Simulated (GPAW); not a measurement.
# C K-edge XANES of YNiC2 (Amm2)

What does one-electron theory with a core hole give for the C K edge of YNiC2 (Amm2)?

Main program and level: GPAW 26.7.0; X-ray absorption from dipole matrix elements to empty bands, plane-wave PAW LDA.

## Step 1: The starting structure

Symmetry: Amm2, No. 38, orthorhombic system. Conventional cell: a = 3.611 Å, b = 4.486 Å, c = 5.982 Å, α = 90.00°, β = 90.00°, γ = 90.00°. Nearest to Y lie 8 C at 2.64 to 2.67 Å and 6 Ni at 2.95 Å. Nearest to Ni lie 4 C at 1.93 to 1.98 Å and 6 Y at 2.95 Å. C has 1 C at 1.37 Å and 2 Ni at 1.93 to 1.98 Å and 4 Y at 2.64 to 2.67 Å nearest. Farther neighbours are not listed.

As a file:

```xyz
4
Lattice="3.6105 0.0000 0.0000 0.0000 2.2428 2.9912 0.0000 -2.2428 2.9912" Properties=species:S:1:pos:R:3 pbc="T T T"
Y     0.0000    0.0000    0.0188
Ni    1.8053    0.0000    3.6698
C     1.8053   -0.6846    1.8140
C     1.8053    0.6846    1.8140
```

## Step 2: The field without a hole

A plain self-consistent run shows whether there is a gap and which moments survive; both decide the set-up of the core-hole run.

Contents of scf.py:

```python
import numpy as np
from ase import Atoms
from ase.parallel import parprint, paropen
from gpaw import GPAW, PW, FermiDirac, Mixer, MixerDif, setup_paths
from gpaw.test import gen
setup_paths.insert(0, '.')
gen('C', name='nch1s', xcname='LDA', corehole=(1, 0, 0), write_xml=True)
from gpaw.mpi import world
world.barrier()

atoms = Atoms('YNiC2',
    cell=[[3.61051776, 0, 0],
     [0, 2.24279581, 2.99123466],
     [0, -2.24279581, 2.99123466]],
    scaled_positions=[[0, 0.00313647, 0.00313647],
     [0.5, 0.61343209, 0.61343209],
     [0.5, 0.15059106, 0.45584038],
     [0.5, 0.45584038, 0.15059106]],
    magmoms=[0.0, 2.0, 0.0, 0.0],
    pbc=True)
atoms.calc = calc = GPAW(legacy_gpaw=True, mode=PW(430, force_complex_dtype=True), xc='LDA', setups={2: 'nch1s'},
    kpts={'size': (7, 7, 7), 'gamma': True}, occupations=FermiDirac(0.05),
    charge=0, mixer=MixerDif(0.05, 8, 50), maxiter=150,
    convergence={'density': 0.0001, 'eigenstates': 1e-6}, txt='scf.txt')
energy = atoms.get_potential_energy() + calc.get_reference_energy()
ef = calc.get_fermi_level()
out = dict(energy=energy, fermi=ef, forces=atoms.get_forces().tolist(), magmoms=atoms.get_magnetic_moments().tolist())
parprint(f'all-electron energy {energy:.4f} eV, Fermi level {ef:.4f} eV')
ev = np.array([[calc.get_eigenvalues(k, s) for k in range(len(calc.get_ibz_k_points()))] for s in range(calc.get_number_of_spins())])
out['homo'], out['lumo'], out['counts'] = ev[ev < ef].max(), ev[ev > ef].min(), sorted(set((ev < ef).sum((0, 2)).tolist()))
out['filled'] = (ev[:, 0] < ef).sum(1).tolist()
import json
with paropen('out.json', 'w') as f:
    json.dump(out, f)
```

Started as:

```console
> OMP_NUM_THREADS=1 mpirun -n 4 gpaw python scf.py
```

Numbers of over 12 decimals in the logs are rounded to 6 here.

Output:

```text
Input parameters:
  convergence: {density: 0.0001,
                eigenstates: 1e-06}
  kpts: {gamma: True,
         size: (7, 7, 7)}
  maxiter: 150
  mixer: {backend: pulay,
          beta: 0.05,
          method: difference,
          nmaxold: 8,
          weight: 50}
  mode: {ecut: 430.0,
         force_complex_dtype: True,
         name: pw}
  occupations: {fixmagmom: False,
                name: fermi-dirac,
                width: 0.05}
  setups: {2: nch1s}

Initialize ...

[... PAW data sets ...]

Reference energy: -135326.087378  # eV

Spin-polarized calculation.
Initial magnetic moment: 2.000000

[... convergence settings ...]
Symmetries present (total): 2
  [... symmetry matrices ...]

343 k-points: 7 x 7 x 7 Monkhorst-Pack grid
100 k-points in the irreducible part of the Brillouin zone
       k-points in crystal coordinates                weights
   0:     0.00000000    0.00000000    0.00000000          1/343
   1:     0.00000000    0.00000000    0.14285714          2/343
   2:     0.00000000    0.00000000    0.28571429          2/343
   3:     0.00000000    0.00000000    0.42857143          2/343
   4:     0.00000000    0.14285714   -0.42857143          2/343
   5:     0.00000000    0.14285714   -0.28571429          2/343
   6:     0.00000000    0.14285714   -0.14285714          2/343
   7:     0.00000000    0.14285714    0.00000000          2/343
   8:     0.00000000    0.14285714    0.14285714          2/343
   9:     0.00000000    0.14285714    0.28571429          2/343
          ...
  99:     0.42857143    0.42857143    0.42857143          4/343

Wave functions: Plane wave expansion
  Cutoff energy: 430.000 eV
  Number of coefficients (min, max): 966, 1000
  Pulay-stress correction: 0.000000 eV/Ang^3 (de/decut=0.000000)
  Using FFTW library
  Wavefunction extrapolation:
    Improved wavefunction reuse through dual PAW basis

Occupation numbers: Fermi-Dirac:
  width: 0.0500  # eV

Eigensolver
   Davidson(niter=2)

Densities:
  Coarse grid: 18*18*18 grid
  Fine grid: 36*36*36 grid
  Total Charge: 0.000000

Density mixing:
  Method: difference
  Backend: pulay
  Linear mixing parameter: 0.05
  old densities: 8
  Width of damping distribution: 1.1
  Damping of long wavelength oscillations: 50

[... Hamiltonian set-up ...]
Number of atoms: 4
Number of atomic orbitals: 33
Number of bands in calculation: 27
Number of valence electrons: 35
Bands to converge: occupied

... initialized

Initializing position-dependent things.

Density initialized from atomic densities
Creating initial wave functions:
  27 bands from LCAO basis set

            Ni

           CC

       Y

Atomic positions and initial magnetic moments

Positions:
   0 Y      0.000000    0.000000    0.018764    ( 0.0000,  0.0000,  0.0000)
   1 Ni     1.805259   -0.000000    3.669839    ( 0.0000,  0.0000,  2.0000)
   2 C      1.805259   -0.684612    1.813979    ( 0.0000,  0.0000,  0.0000)
   3 C      1.805259    0.684612    1.813979    ( 0.0000,  0.0000,  0.0000)

Unit cell:
           periodic     x           y           z      points  spacing
  1. axis:    yes    3.610518    0.000000    0.000000    18     0.2006
  2. axis:    yes    0.000000    2.242796    2.991235    18     0.1994
  3. axis:    yes    0.000000   -2.242796    2.991235    18     0.1994

  Lengths:   3.610518   3.738665   3.738665
  Angles:   73.724343  90.000000  90.000000

Effective grid spacing dv^(1/3) = 0.2025

iter:   1   -36.804028                   +2.0032
iter:   2   -36.843600   -0.68  -1.16    +0.8637
iter:   3   -35.715457   -1.11  -1.23    +0.1538
iter:   4   -35.533336   -1.78  -1.51    +0.0986
iter:   5   -35.532422   -2.68  -1.63    +0.0126
iter:   6   -35.628212   -1.95  -1.65    +0.0029
iter:   7   -35.519076   -2.25  -1.80    -0.0022
iter:   8   -35.521715   -3.53  -2.37    -0.0003
iter:   9   -35.515256c  -3.25  -2.31    +0.0002
iter:  10   -35.513933c  -4.73  -2.84    +0.0001
iter:  11   -35.513970c  -4.48  -3.21    +0.0001
iter:  12   -35.513808c  -5.29  -3.19    +0.0000
iter:  13   -35.513802c  -6.07c -3.90    +0.0000
iter:  14   -35.513801c  -6.11c -3.89    -0.0000
iter:  15   -35.513801c  -7.35c -4.50c   -0.0000

Converged after 15 iterations.

Dipole moment: (-0.000000, 0.000000, -3.556486) |e|*Ang

Total magnetic moment: (0.000000, 0.000000, -0.000001)
Local magnetic moments:
   0 Y  ( 0.000000,  0.000000,  0.000000)
   1 Ni ( 0.000000,  0.000000, -0.000002)
   2 C  ( 0.000000,  0.000000, -0.000000)
   3 C  ( 0.000000,  0.000000, -0.000000)

Energy contributions relative to reference atoms: (reference = -135326.087378)

Kinetic:        +20.388585
Potential:      -18.491854
External:        +0.000000
XC:             -37.211096
Entropy (-ST):   -0.009420
Local:           -0.194725
SIC:             +0.000000
--------------------------
Free energy:    -35.518511
Extrapolated:   -35.513801

Spin contamination: 0.000002 electrons
Showing only first 2 kpts
                      Up                     Down
 Kpt  Band  Eigenvalues  Occupancy  Eigenvalues  Occupancy
  0    15      7.17688    1.00000      7.17688    1.00000
  0    16      8.01914    1.00000      8.01914    1.00000
  0    17      9.64946    0.00033      9.64946    0.00033
  0    18      9.70682    0.00010      9.70682    0.00010

  1    15      6.88188    1.00000      6.88188    1.00000
  1    16      7.81630    1.00000      7.81630    1.00000
  1    17      9.55167    0.00232      9.55167    0.00232
  1    18     10.30923    0.00000     10.30923    0.00000

Fermi level: 9.24840

No gap
No difference between direct/indirect transitions

Forces in eV/Ang:
  0 Y     0.00000    0.00000    0.02522
  1 Ni    0.00000    0.00000    0.09796
  2 C     0.00000    0.02973   -0.06534
  3 C     0.00000   -0.02973   -0.06534
Scalar-relativistic atomic LDA calculation for C (Carbon, Z=6)
Core hole in 1s state (1s occupation: 2.0)
300 radial gridpoints.
|------------------------------------------------|
|------------------------------------------------|
[... the atom generator's iteration count ...]

Energy contributions:
-------------------------
Kinetic:      +37.233774
XC:            -4.729621
Potential:    -69.944456
-------------------------
Total:        -37.440303

state      eigenvalue         ekin         rmax
-----------------------------------------------
1s^2.0 :    -9.951671    15.733548        0.175
2s^2.0 :    -0.501207     1.649369        1.216
2p^2.0 :    -0.198967     1.233970        1.191
-----------------------------------------------
(units: Bohr and Hartree)

Generating PAW setup
Kinetic energy of the core from tauc = 31.481335
Cutoffs:
rc(s)=1.200
rc(p)=1.200
rc(d)=1.200
rc(vbar)=1.080
rc(comp)=1.200
rc(nct)=1.200

Kinetic energy of the core states: 31.467096
Charge: 0.0
Core electrons: 2.0
Valence electrons: 4.0
Pseudo-core charge: 0.032813
Shape function alpha=6.944
Pseudo-electron charge 4.032078
state    eigenvalue         norm
--------------------------------
2s(2) :    -0.501207     1.045313
*s    :     0.498793
2p(2) :    -0.198967     0.954320
*p    :     0.801033
*d    :     0.000000
--------------------------------

Diagonalizing with gridspacing h=0.050

state   all-electron     PAW
-------------------------------
2s:      -0.501207    -0.501829
2p:      -0.198967    -0.199729
*d:                    0.045938
*f:                    0.074849
-------------------------------
all-electron energy -135361.6012 eV, Fermi level 9.2484 eV
```

Wall time 27 s (4 MPI ranks of Intel Xeon Platinum 8375C at 2.90GHz (Ice Lake), shared host); peak memory 0.24 GiB; 1.8 min of CPU time.

The mesh shows no gap, so the system is treated as a metal and the core electron is put at the Fermi level (neutral cell).

## Step 3: Supercell without a hole, the energy reference

The photon energy needs a difference of total energies, so the cell and mesh of the coming hole run are first run without a hole.

Edit scf.py of step 2 so:

```diff
@@ -10,14 +10,26 @@
 
-atoms = Atoms('YNiC2',
-    cell=[[3.61051776, 0, 0],
-     [0, 2.24279581, 2.99123466],
-     [0, -2.24279581, 2.99123466]],
-    scaled_positions=[[0, 0.00313647, 0.00313647],
-     [0.5, 0.61343209, 0.61343209],
-     [0.5, 0.15059106, 0.45584038],
-     [0.5, 0.45584038, 0.15059106]],
-    magmoms=[0.0, 2.0, 0.0, 0.0],
+atoms = Atoms('Y4Ni4C8',
+    cell=[[-3.61051776, 4.48559162, 0],
+     [3.61051776, 4.48559162, 0],
+     [0, 0, -5.98246932]],
+    scaled_positions=[[0, 0, 0.99686353],
+     [0.25, 0.25, 0.49686353],
+     [0.5, 0.5, 0.99686353],
+     [0.75, 0.75, 0.49686353],
+     [0.75, 0.25, 0.38656791],
+     [0, 0.5, 0.88656791],
+     [0.25, 0.75, 0.38656791],
+     [0.5, 0, 0.88656791],
+     [0.67368767, 0.17368767, 0.69678428],
+     [0.92368767, 0.42368767, 0.19678428],
+     [0.17368767, 0.67368767, 0.69678428],
+     [0.42368767, 0.92368767, 0.19678428],
+     [0.82631233, 0.32631233, 0.69678428],
+     [0.07631233, 0.57631233, 0.19678428],
+     [0.32631233, 0.82631233, 0.69678428],
+     [0.57631233, 0.07631233, 0.19678428]],
+    magmoms=[0.0, 0.0, 0.0, 0.0, 2.0, 2.0, 2.0, 2.0, 0.0, 0.0, 0.0, 0.0, 0.0, 0.0, 0.0, 0.0],
     pbc=True)
-atoms.calc = calc = GPAW(legacy_gpaw=True, mode=PW(430, force_complex_dtype=True), xc='LDA', setups={2: 'nch1s'},
-    kpts={'size': (7, 7, 7), 'gamma': True}, occupations=FermiDirac(0.05),
+atoms.calc = calc = GPAW(legacy_gpaw=True, mode=PW(430, force_complex_dtype=True), xc='LDA', setups={8: 'nch1s'},
+    kpts={'size': (3, 3, 3), 'gamma': True}, occupations=FermiDirac(0.1),
     charge=0, mixer=MixerDif(0.05, 8, 50), maxiter=150,
```

Output:

```text
Input parameters:
  convergence: {density: 0.0001,
                eigenstates: 1e-06}
  kpts: {gamma: True,
         size: (3, 3, 3)}
  maxiter: 150
  mixer: {backend: pulay,
          beta: 0.05,
          method: difference,
          nmaxold: 8,
          weight: 50}
  mode: {ecut: 430.0,
         force_complex_dtype: True,
         name: pw}
  occupations: {fixmagmom: False,
                name: fermi-dirac,
[...]
2s(2) :    -0.501207     1.045313
*s    :     0.498793
2p(2) :    -0.198967     0.954320
*p    :     0.801033
*d    :     0.000000
--------------------------------

Diagonalizing with gridspacing h=0.050

state   all-electron     PAW
-------------------------------
2s:      -0.501207    -0.501829
2p:      -0.198967    -0.199729
*d:                    0.045938
*f:                    0.074849
-------------------------------
all-electron energy -541446.4367 eV, Fermi level 9.2235 eV
[key lines of the parts left out:]
Converged after 18 iterations.
Dipole moment: (-0.000000, 0.000010, -7.786455) |e|*Ang
Free energy:   -142.169139
Fermi level: 9.22350
```

Run time: 81 s. Hardware: 4 MPI ranks; peak memory 0.43 GiB; 5.4 min of CPU time.

Reference energy: -541446.437 eV with the cores included.

(Continued in part 2 of 3.)

[Banner, clock and machine lines of the logs are left out without a mark of their own.]

[Logs are printed without paths, hosts, clocks, repeated set-up lines and the standing remarks that a program may print on its own settings, such as how far it seeks lower states.]

[Hosts, paths, dates, database ids (printed as entryN), source tags and the programs' standing remarks are cut or masked in the printed files.]

[Lists of maxima count a maximum above −3 eV only where it reaches 4 % of the highest in the window and stands out from its surroundings by 2 % of it (1.5 % where it reaches 55 %); shoulders and weaker maxima are passed over, and of the rest the first, up to two pre-edge ones and the few strongest are named.]
